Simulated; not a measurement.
# Simulated STM of Cr monolayer on W(100), started ferromagnetic, part 2 of 3

What would an STM show on Cr monolayer on W(100), started ferromagnetic at several biases?

Plane-wave DFT, PBE, built-in PAW (the session's first sound run).

So far, work function, upper face (eV): step 2 (relaxation) 3.94.

**3. Band densities for the images**

This step: plane-wave DFT, PBE, built-in PAW; Tersoff-Hamann images.

In the Tersoff-Hamann model the current follows the density of the states between the Fermi level and the bias, at the tip's place. That density is a faint tail, so the mesh is dense, empty bands are added and converged tightly, and narrow windows give the spectrum.

The input, input.yaml:

```yaml
crystal:
  lattice:
    - [4.4689148571, 0.0, 0.0]
    - [0.0, 4.4689148571, 0.0]
    - [0.0, 0.0, 24.7654074074]
  atoms:
    - { symbol: W, position: [0.0, 0.5, 0.3432206812] }
    - { symbol: W, position: [0.5, 0.0, 0.3432206812] }
    - { symbol: W, position: [0.0, 0.0, 0.407019349] }
    - { symbol: W, position: [0.5, 0.5, 0.407019349] }
    - { symbol: W, position: [0.0, 0.5, 0.4716774035] }
    - { symbol: W, position: [0.5, 0.0, 0.4716774035] }
    - { symbol: W, position: [0.0, 0.0, 0.5359407209] }
    - { symbol: W, position: [0.5, 0.5, 0.5359407209] }
    - { symbol: W, position: [0.0, 0.5, 0.6012544216] }
    - { symbol: W, position: [0.5, 0.0, 0.6012544216] }
    - { symbol: Cr, position: [0.0, 0.0, 0.6557123783], spin: 3.0 }
    - { symbol: Cr, position: [0.5, 0.5, 0.6557123783], spin: 3.0 }
magnetization:
  spin_polarized: true
kpoints:
  mp_grid: { grid: [14, 14, 1] }
hamiltonian:
  xc: pbe
scf:
  occupations: { method: fermi_dirac, width: 0.05 }
  convergence: { dr2_threshold: 1.0e-09 }
  n_extra_bands: 25
efield:
  axis: 3
  dipole_correction: true
  ramp_position: 0.97
  ramp_width: 0.06
output:
  band_densities:
    - { e_range: [-0.3, 0] }
    - { e_range: [-1.0, 0] }
    - { e_range: [-2.0, 0] }
    - { e_range: [0, 0.3] }
    - { e_range: [0, 1.0] }
    - { e_range: [0, 2.0] }
    - { e_range: [-2.0, -1.8] }
    - { e_range: [-1.8, -1.6] }
    - { e_range: [-1.6, -1.4] }
    - { e_range: [-1.4, -1.2] }
    - { e_range: [-1.2, -1.0] }
    - { e_range: [-1.0, -0.8] }
    - { e_range: [-0.8, -0.6] }
    - { e_range: [-0.6, -0.4] }
    - { e_range: [-0.4, -0.2] }
    - { e_range: [-0.2, 0.0] }
    - { e_range: [0.0, 0.2] }
    - { e_range: [0.2, 0.4] }
    - { e_range: [0.4, 0.6] }
    - { e_range: [0.6, 0.8] }
    - { e_range: [0.8, 1.0] }
    - { e_range: [1.0, 1.2] }
    - { e_range: [1.2, 1.4] }
    - { e_range: [1.4, 1.6] }
    - { e_range: [1.6, 1.8] }
    - { e_range: [1.8, 2.0] }
  band_residual_tolerance: 0.0001
  dos: { projected: true, e_range: [-5, 4] }
  write_potential: true
  write_density: true
  volumetric_format: npy
```

On the command line:

```bash
$ dft run input.yaml --threads 4 --pin off --max-ram 6144MiB --backend cpu --events-out ev --progress --plain --runs-dir out
```

Numbers of over 12 decimals in the logs are rounded to 6 here.

The log of the run:

```text
[...]
Crystal: 12 atoms, lattice volume = 494.595 Å³
Basis set: ecut = 420 eV, 9771 PW (Γ)
Bands: 109, of which v1, the nominal top of the filled ones, is band 84 counted from 1 (83 counted from 0)
Symmetry: 16 space group operations
k-points: 36 of 196
[...]
Starting moments: Σ|m| = 6 μB on 2 of 12 sites
[...]
SCF iter   1: F=—  HF=-110601.797995 eV  |F-HF|=—  |Δ(HF+E_count)|=         —  Δρ=5.49e-2 (↑5.49e-2 ↓2.70e-2)  dr2=1.19e2  dr2_m=1.76e0  M=2.745 μB ∫|m|=4.814 μB  β_m=0.55  ethr=3.10e-3  p=-0.000 e·Å  D=-9.22e-7 V/Å  ΔV_dip=0.00 eV  dr2_dipole=1.05e0  V_vac-E_F(+/−)=6.90/6.90 eV  ⟨swp⟩=9.2  Hψ=37500  notcnv=0  defer=29
[...]
SCF iter  18: F=-110594.350711 eV  HF=-110594.350711 eV  |F-HF|=7.28e-11  |Δ(HF+E_count)|=  3.20e-10  Δρ=3.17e-8 (↑3.17e-8 ↓1.96e-8)  dr2=6.04e-11  dr2_m=1.03e-12  M=4.160 μB ∫|m|=7.181 μB  ethr=1.00e-12  p=0.031 e·Å  D=1.13e-2 V/Å  ΔV_dip=-0.28 eV  dr2_dipole=1.90e-11  V_vac-E_F(+/−)=3.93/4.21 eV  ⟨swp⟩=14.4  Hψ=32802  notcnv=0
SCF 1 converged in 18 iterations: F = -110594.350711 eV  dr2 = 6.04e-11
[...]
NSCF: frozen V_eff on 18 k-points
efield: sawtooth ramp at fractional position 0.9700 (kept from the solve that this one continues, or follows in the run), width 0.0600; the density the first Hamiltonian is built on has a dipole p = 0.031 e·Å; the dipole correction subtracts the counter field D = 1.13e-2 V/Å, which shifts the + side's vacuum level by -0.28 eV against the − side's; the planar-averaged density in the ramp window peaks in size at 5.0e-6 e/Å³
SCF converged after 18 iterations
Magnetization: 4.1600 μB (86.0800 up, 81.9200 down)
Absolute magnetization: 7.1838 μB (∫|ρ↑−ρ↓|, with the PAW one-centre terms)
[...]
Per-site moments (μB) at R_I (Å): [(-0.099133, 1.128864), (-0.099133, 1.128864), (0.028978, 1.128864), (0.028978, 1.128864), (-0.025985, 1.131611), (-0.025985, 1.131611), (0.090674, 1.131611), (0.090674, 1.131611), (-0.371690, 1.076595), (-0.371690, 1.076595), (2.382314, 1.076595), (2.382314, 1.076595)]
Free energy (F): -110594.350711 eV
[...]
Internal energy: -110594.258371 eV  (E = F + TS)
E sigma→0 (E₀):  -110594.304541 eV
Entropy (-TS):   -0.092340 eV (-7.695 meV/atom)
Fermi energy:    5.643502 eV
Dipole field:    D = 0.011268 V/Å  (p = 0.030800 e·Å, saw-weighted, corrected)
Work function:   Φ+ = 3.9301 eV   Φ− = 4.2092 eV
[...]
--- Band table (eV; the first three rows and the last of 72) ---
  k-point 0 ↑: bands = [... 80 lower, 4.9815, 4.9815, 5.1543, 5.3944, 5.4479, 5.8595, 5.9346, 5.9346, ... 21 higher]
  k-point 1 ↑: bands = [... 80 lower, 4.9711, 5.0572, 5.3517, 5.3852, 5.3906, 5.7673, 5.7896, 5.9225, ... 21 higher]
  k-point 2 ↑: bands = [... 80 lower, 5.0510, 5.1962, 5.2160, 5.3350, 5.5114, 5.6034, 5.7647, 6.0084, ... 21 higher]
  k-point 35 ↓: bands = [... 80 lower, 5.7244, 5.7244, 5.8249, 5.8249, 6.2016, 6.2016, 6.3322, 6.3322, ... 21 higher]
--- Band densities, each state counted as filled ---
  window                                       electrons  max residual (eV)  cut levels
  e_range: [-0.3, 0]                 2.030612 + 1.923469             1.9e-6           0
  e_range: [-1, 0]                   6.408163 + 5.295918             1.9e-6           0
  e_range: [-2, 0]                 14.428571 + 12.627551             2.0e-6           0
  e_range: [0, 0.3]                  1.923469 + 1.326531             1.1e-5           0
  e_range: [0, 1]                    5.025510 + 5.163265             4.9e-5           0
  e_range: [0, 2]                  13.224490 + 13.688776             4.9e-5           0
  e_range: [-2, -1.8]                1.765306 + 1.653061             1.5e-6           0
  e_range: [-1.8, -1.6]              1.846939 + 1.877551             1.3e-6           0
  e_range: [-1.6, -1.4]              1.357143 + 1.520408             1.3e-6           0
  e_range: [-1.4, -1.2]              1.229592 + 1.153061             1.3e-6           0
  e_range: [-1.2, -1]                1.821429 + 1.127551             2.0e-6           0
  e_range: [-1, -0.8]                1.275510 + 0.637755             1.6e-6           0
  e_range: [-0.8, -0.6]              1.443878 + 0.892857             1.5e-6           0
  e_range: [-0.6, -0.4]              1.127551 + 1.153061             1.7e-6           0
  e_range: [-0.4, -0.2]              1.413265 + 1.423469             1.7e-6           0
  e_range: [-0.2, 0]                 1.147959 + 1.188776             1.9e-6           0
  e_range: [0, 0.2]                  1.438776 + 0.877551             1.1e-5           0
  e_range: [0.2, 0.4]                1.020408 + 0.755102             1.4e-5           0
  e_range: [0.4, 0.6]                0.755102 + 1.071429             4.5e-5           0
  e_range: [0.6, 0.8]                0.760204 + 1.418367             4.9e-5           0
  e_range: [0.8, 1]                  1.051020 + 1.040816             3.5e-5           0
  e_range: [1, 1.2]                  1.714286 + 1.464286             3.1e-5           0
  e_range: [1.2, 1.4]                1.765306 + 1.469388             4.6e-5           0
  e_range: [1.4, 1.6]                1.510204 + 1.489796             4.0e-5           0
  e_range: [1.6, 1.8]                1.658163 + 2.071429             4.2e-5           0
  e_range: [1.8, 2]                  1.551020 + 2.030612             3.4e-5           0
```

Wall time 4.1 min (4 threads of AMD EPYC 7B13 (Zen 3), shared host); peak memory 4.2 GiB; 16 min of CPU time.

This step gave:

```yaml
energy_at_zero_smearing: -110594.3045 eV
total_moment: 4.160 μB
work_function_upper_face: 3.930 eV
work_function_lower_face: 4.209 eV
dipole_along_the_normal: 0.03080 e·Å
decay_constant_at_minus_0p3_v: 1.032 Å⁻¹
decay_constant_at_minus_1_v: 1.050 Å⁻¹
decay_constant_at_minus_2_v: 1.076 Å⁻¹
decay_constant_at_plus_0p3_v: 1.124 Å⁻¹
decay_constant_at_plus_1_v: 0.9725 Å⁻¹
decay_constant_at_plus_2_v: 0.9074 Å⁻¹
step_between_the_vacuum_levels: -0.2791 eV
```

Tip height over the top atom over a1 and a2. Constant current at the density 1.865e-03 e/Å^3, sample bias +2 V, tip polarisation 0.4 along the up spin.

Ten even steps from '_' (2.83 Å) to '@' (3.12 Å), each cell a mean:
```
@@@@@@@@%%%%##**++==--::..__________..::--==++**##%%%%@@@@@@
@@@@@@%%%%####**++==--::::....__....::::--==++**####%%%%@@@@
%%%%%%%%####****++====--::::::::::::::--====++****####%%%%%%
##########******++++======----------======++++******########
**************++++++++++++++++++++++++++++++++++************
++++++++++++++++++++**********************++++++++++++++++++
----========++++++****##################****++++++========--
::::::----====++****####%%%%%%%%%%%%%%####****++====----::::
......::::--==++**####%%%%@@@@@@@@@@%%%%####**++==--::::....
______..::--==++**##%%%%@@@@@@@@@@@@@@%%%%##**++==--::..____
______..::--==++**##%%%%@@@@@@@@@@@@@@%%%%##**++==--::..____
______..::--==++**##%%%%@@@@@@@@@@@@@@%%%%##**++==--::..____
__....::::--==++**####%%%%@@@@@@@@@@%%%%####**++==--::::....
::::::::--====++****####%%%%%%%%%%%%%%####****++====--::::::
------======++++******##################******++++======----
++++++++++++++++++**************************++++++++++++++++
************++++++++++++++++++++++++++++++++++++++**********
##########****++++++========------========++++++****########
%%%%%%%%####****++====----::::::::::----====++****####%%%%%%
@@@@@@%%%%####**++==--::::..........::::--==++**####%%%%@@@@
@@@@@@@@%%%%##**++==--::..__________..::--==++**##%%%%@@@@@@
@@@@@@@@%%%%##**++==--::..__________..::--==++**##%%%%@@@@@@
```
Columns: a1 from 0 to 0.967; rows upwards: a2 from 0 to 0.967.

Tip height over the top atom over a1 and a2. Constant current at the density 2.869e-04 e/Å^3, sample bias -0.3 V.

Values in Å, 12 rows by 16 columns, each cell a mean:
```
3.09 3.08 3.05 3.02 2.99 2.96 2.93 2.92 2.91 2.92 2.94 2.97 3.00 3.04 3.07 3.08
3.06 3.05 3.03 3.01 2.98 2.96 2.95 2.94 2.94 2.94 2.95 2.97 3.00 3.02 3.04 3.06
3.01 3.01 3.00 2.99 2.98 2.98 2.98 2.98 2.98 2.98 2.98 2.98 2.99 2.99 3.00 3.01
2.96 2.97 2.97 2.98 2.99 3.00 3.02 3.03 3.03 3.03 3.01 3.00 2.98 2.97 2.97 2.97
2.93 2.93 2.95 2.97 3.00 3.03 3.05 3.07 3.07 3.06 3.04 3.02 2.99 2.96 2.94 2.93
2.91 2.92 2.94 2.97 3.01 3.04 3.07 3.09 3.09 3.08 3.06 3.03 2.99 2.95 2.93 2.91
2.91 2.92 2.94 2.97 3.00 3.04 3.07 3.08 3.09 3.08 3.05 3.02 2.99 2.96 2.93 2.92
2.94 2.94 2.95 2.97 3.00 3.02 3.04 3.06 3.06 3.05 3.03 3.01 2.98 2.96 2.95 2.94
2.98 2.98 2.98 2.98 2.99 2.99 3.00 3.01 3.01 3.01 3.00 2.99 2.98 2.98 2.98 2.98
3.03 3.03 3.01 3.00 2.98 2.97 2.97 2.97 2.96 2.97 2.97 2.98 2.99 3.00 3.02 3.03
3.07 3.06 3.04 3.02 2.99 2.96 2.94 2.93 2.93 2.93 2.95 2.97 3.00 3.03 3.05 3.07
3.09 3.08 3.06 3.03 2.99 2.95 2.93 2.91 2.91 2.92 2.94 2.97 3.01 3.04 3.07 3.09
```
Columns: a1 from 0 to 0.967; rows upwards: a2 from 0 to 0.967.

Tip height over the top atom over a1 and a2. Constant current at the density 6.238e-04 e/Å^3, sample bias -1 V.

Ten even steps from '0' (2.966 Å) to '9' (3.040 Å), each cell a mean:
```
999877644221000000012244677899
998876543321100000112334567889
887766543322111111122334566778
666655443332222222223334455666
555544443333333333333334444555
443333333444445554444433333334
222223334455666666655443332222
111122334556777777765543322111
001112334567888988876543321110
000012334677899999877643321000
000012245678899999887654221000
000012244677899999877644221000
000112334567889998876543321100
111122334566778887766543322111
222223334455666666655443332222
333333334444555555544443333333
554444433333334443333333444445
666655443332222222223334455666
777765543322111111122334556777
988876543321110001112334567888
999877643321000000012334677899
999887644221000000012244678899
```
Columns: a1 from 0 to 0.967; rows upwards: a2 from 0 to 0.967.

Tip height over the top atom over a1 and a2. Constant current at the density 1.011e-03 e/Å^3, sample bias -2 V, tip polarisation 0.4 along the up spin.

Values in Å, 12 rows by 16 columns, each cell a mean:
```
3.043 3.038 3.027 3.012 2.996 2.979 2.966 2.957 2.955 2.961 2.971 2.986 3.003 3.020 3.033 3.041
3.029 3.026 3.018 3.007 2.995 2.984 2.976 2.971 2.969 2.973 2.979 2.989 3.001 3.012 3.022 3.028
3.006 3.005 3.002 2.999 2.996 2.994 2.993 2.993 2.993 2.993 2.994 2.995 2.998 3.001 3.004 3.006
2.983 2.985 2.988 2.993 2.999 3.005 3.011 3.015 3.016 3.014 3.009 3.002 2.996 2.990 2.986 2.984
2.962 2.967 2.975 2.988 3.002 3.016 3.027 3.035 3.036 3.032 3.022 3.010 2.995 2.981 2.971 2.964
2.953 2.958 2.970 2.986 3.004 3.021 3.035 3.043 3.045 3.040 3.029 3.013 2.996 2.978 2.964 2.955
2.955 2.961 2.971 2.986 3.003 3.020 3.033 3.041 3.043 3.038 3.027 3.012 2.996 2.979 2.966 2.957
2.969 2.973 2.979 2.989 3.001 3.012 3.022 3.028 3.029 3.026 3.018 3.007 2.995 2.984 2.976 2.971
2.993 2.993 2.994 2.995 2.998 3.001 3.004 3.006 3.006 3.005 3.002 2.999 2.996 2.994 2.993 2.993
3.016 3.014 3.009 3.002 2.996 2.990 2.986 2.984 2.983 2.985 2.988 2.993 2.999 3.005 3.011 3.015
3.036 3.032 3.022 3.010 2.995 2.981 2.971 2.964 2.962 2.967 2.975 2.988 3.002 3.016 3.027 3.035
3.045 3.040 3.029 3.013 2.996 2.978 2.964 2.955 2.953 2.958 2.970 2.986 3.004 3.021 3.035 3.043
```
Columns: a1 from 0 to 0.967; rows upwards: a2 from 0 to 0.967.

Density over a1 and a2. Constant height 4.5 Å over the top atom, sample bias +2 V.

Ten even steps from '0' (1.46 × 1e-4 e/Å³) to '9' (1.62 × 1e-4 e/Å³), each cell a mean:
```
999887654321100000112345678899
998877654322110001122345677889
888776654432211111223445667788
777666554443332223334445566677
665555555444444444444455555556
444444455555555555555555444444
333334445566666766666554443333
122233445667778887776654433222
011123345677889998877654332111
000112345678899999887654321100
000012345678999999987654321000
000112345678899999887654321100
001122345677889998877654322110
111223445667788888776654432211
223334445566677777666554443332
444444455555556665555555444444
555555555444444444444455555555
766666554443333333334445566666
887776654433222122233445667778
998877654332111011123345677889
999887654321100000112345678899
999987654321000000012345678999
```
Columns: a1 from 0 to 0.967; rows upwards: a2 from 0 to 0.967.

The local density of states 4 A over the top atom by energy, zero at the Fermi level; values in e/(Å³ eV):

| energy (eV) | mean over the cell | over the first top atom | over the second top atom | over Cr (atom 11) | over W (atom 9) |
| --- | --- | --- | --- | --- | --- |
| -1.90 | 3.6e-6 | 3.5e-6 | 3.5e-6 | 3.5e-6 | 3.7e-6 |
| -1.70 | 1.5e-5 | 1.5e-5 | 1.5e-5 | 1.5e-5 | 1.5e-5 |
| -1.50 | 1.5e-5 | 1.4e-5 | 1.4e-5 | 1.4e-5 | 1.7e-5 |
| -1.30 | 1.8e-5 | 1.8e-5 | 1.8e-5 | 1.8e-5 | 1.8e-5 |
| -1.10 | 3.2e-5 | 3.0e-5 | 3.0e-5 | 3.0e-5 | 3.3e-5 |
| -0.90 | 1.6e-5 | 1.2e-5 | 1.2e-5 | 1.2e-5 | 1.9e-5 |
| -0.70 | 6.6e-5 | 6.3e-5 | 6.3e-5 | 6.3e-5 | 6.8e-5 |
| -0.50 | 1.1e-4 | 1.1e-4 | 1.1e-4 | 1.1e-4 | 1.1e-4 |
| -0.30 | 9.7e-5 | 1.0e-4 | 1.0e-4 | 1.0e-4 | 9.2e-5 |
| -0.10 | 1.1e-4 | 1.1e-4 | 1.1e-4 | 1.1e-4 | 1.0e-4 |
| 0.10 | 1.5e-4 | 1.7e-4 | 1.7e-4 | 1.7e-4 | 1.3e-4 |
| 0.30 | 5.5e-5 | 6.8e-5 | 6.8e-5 | 6.8e-5 | 4.4e-5 |
| 0.50 | 7.0e-5 | 7.8e-5 | 7.8e-5 | 7.8e-5 | 6.4e-5 |
| 0.70 | 1.8e-4 | 1.8e-4 | 1.8e-4 | 1.8e-4 | 1.7e-4 |
| 0.90 | 2.4e-4 | 2.4e-4 | 2.4e-4 | 2.4e-4 | 2.3e-4 |
| 1.10 | 2.1e-4 | 2.2e-4 | 2.2e-4 | 2.2e-4 | 2.0e-4 |
| 1.30 | 2.0e-4 | 2.2e-4 | 2.2e-4 | 2.2e-4 | 1.9e-4 |
| 1.50 | 1.2e-4 | 1.3e-4 | 1.3e-4 | 1.3e-4 | 1.1e-4 |
| 1.70 | 3.7e-4 | 3.9e-4 | 3.9e-4 | 3.9e-4 | 3.4e-4 |
| 1.90 | 3.3e-4 | 3.8e-4 | 3.8e-4 | 3.8e-4 | 2.9e-4 |

Spin polarisation of the vacuum states at 4 A against energy, zero at the Fermi level:

| energy (eV) | mean over the cell | over the first top atom | over the second top atom | over Cr (atom 11) | over W (atom 9) |
| --- | --- | --- | --- | --- | --- |
| -1.90 | 0.608 | 0.669 | 0.669 | 0.669 | 0.556 |
| -1.70 | 0.806 | 0.837 | 0.837 | 0.837 | 0.777 |
| -1.50 | 0.734 | 0.722 | 0.722 | 0.722 | 0.739 |
| -1.30 | 0.515 | 0.529 | 0.529 | 0.529 | 0.500 |
| -1.10 | 0.377 | 0.396 | 0.396 | 0.396 | 0.338 |
| -0.90 | 0.119 | 0.122 | 0.122 | 0.122 | 0.0528 |
| -0.70 | 0.621 | 0.680 | 0.680 | 0.680 | 0.557 |
| -0.50 | 0.840 | 0.880 | 0.880 | 0.880 | 0.798 |
| -0.30 | 0.841 | 0.898 | 0.898 | 0.898 | 0.780 |
| -0.10 | 0.842 | 0.924 | 0.924 | 0.924 | 0.752 |
| 0.10 | 0.845 | 0.944 | 0.944 | 0.944 | 0.721 |
| 0.30 | 0.644 | 0.739 | 0.739 | 0.739 | 0.512 |
| 0.50 | -0.195 | -0.0740 | -0.0740 | -0.0740 | -0.337 |
| 0.70 | -0.857 | -0.839 | -0.839 | -0.839 | -0.880 |
| 0.90 | -0.763 | -0.724 | -0.724 | -0.724 | -0.802 |
| 1.10 | -0.781 | -0.728 | -0.728 | -0.728 | -0.834 |
| 1.30 | -0.710 | -0.647 | -0.647 | -0.647 | -0.795 |
| 1.50 | -0.564 | -0.517 | -0.517 | -0.517 | -0.616 |
| 1.70 | -0.870 | -0.859 | -0.859 | -0.859 | -0.881 |
| 1.90 | -0.919 | -0.913 | -0.913 | -0.913 | -0.926 |

States from -0.3 to 0 eV. Table of planar mean of the window's density by height over the top atom:

```csv
height over the top atom (Å),planar mean of the window's density (e/Å³)
1.50,0.00440
1.75,0.00296
2.00,0.00191
2.25,0.00121
2.50,7.6e-4
2.75,4.7e-4
3.00,2.9e-4
3.25,1.7e-4
3.50,1.1e-4
3.75,6.4e-5
4.00,3.8e-5
4.25,2.3e-5
4.50,1.3e-5
4.75,7.9e-6
5.00,4.6e-6
5.25,2.7e-6
5.50,1.6e-6
5.75,9.0e-7
6.00,5.2e-7
6.25,3.0e-7
6.50,1.7e-7
6.75,9.8e-8
7.00,5.6e-8
```

Projected DOS per atom over height of the atomic layer and energy from the Fermi level. Layers: W2 W2 W2 W2 W2 Cr2 from below.

Values in states/eV, 22 rows by 6 columns, each cell a mean:
```
0.84 1.60 1.48 1.51 1.48 0.95
0.54 0.95 1.18 1.18 1.18 1.18
0.62 0.86 1.10 1.13 1.10 1.57
1.78 1.17 1.40 1.35 1.17 1.83
1.79 1.09 1.20 0.98 1.02 1.59
1.54 0.85 0.88 0.73 1.24 2.13
0.93 0.56 0.45 0.55 0.59 1.69
1.22 0.43 0.52 0.39 0.58 1.14
2.03 0.41 0.51 0.41 0.66 1.40
2.65 0.68 0.43 0.60 0.45 1.21
1.28 0.53 0.38 0.74 0.55 1.94
0.79 0.53 0.66 0.83 0.69 2.70
1.21 0.86 1.07 1.11 1.13 1.50
1.34 1.21 1.37 1.19 1.68 1.87
1.32 1.26 1.21 0.89 1.28 1.37
1.25 1.43 1.27 0.96 1.51 1.13
1.06 1.74 1.66 1.84 1.91 1.04
0.30 0.73 0.67 0.88 1.22 0.78
0.53 0.98 0.57 0.64 0.79 0.42
1.55 1.63 1.22 1.20 0.95 0.26
0.32 0.61 0.77 0.81 0.61 0.14
0.27 0.70 0.97 0.96 0.74 0.17
```
Columns: height of the atomic layer (Å) from 8.5 to 16.2 (not evenly spaced); rows upwards: energy from the Fermi level (eV) from -4.97 to 3.15.

Spin density in the ca plane at fractional y = 0.000, with atoms of W and Cr within 0.2 Å of it.

Ten even steps from '0' (-0.1 e/Å³) to '9' (3.2 e/Å³), each cell a mean:
```
00000000000000000000001474100000000000000000
00000000000000000000000111000000000000000000
00000000000000000000000000000000000000000000
00000000000000000000000000000000000000000000
00000000000000000000000000000000000000000000
00000000000000000000000000000000000000000000
00000000000000000000000000000000000000000000
00000000000000000000000000000000000000000000
00000000000000000000000000000000000000000000
00000000000000000000000010000000000000000000
00000000000000000000000243100000000000000000
00000000000000000000001596200000000000000000
```
Columns run along c (16.0 Å, from fractional 0.31 to 0.95 of the cell), rows up along a (4.5 Å). Atoms in or near the plane, at fractional coordinates: W at (0.34, 0.50), W at (0.41, 0.00), W at (0.47, 0.50), W at (0.54, 0.00), W at (0.60, 0.50), Cr at (0.66, 0.00).

(Continued in part 3 of 3.)

[Logs are printed without paths, hosts, clocks, repeated set-up lines and the standing remarks that a program may print on its own settings, such as how far it seeks lower states.]

[Hosts, paths, dates, database ids (printed as entryN), source tags and the programs' standing remarks are cut or masked in the printed files.]
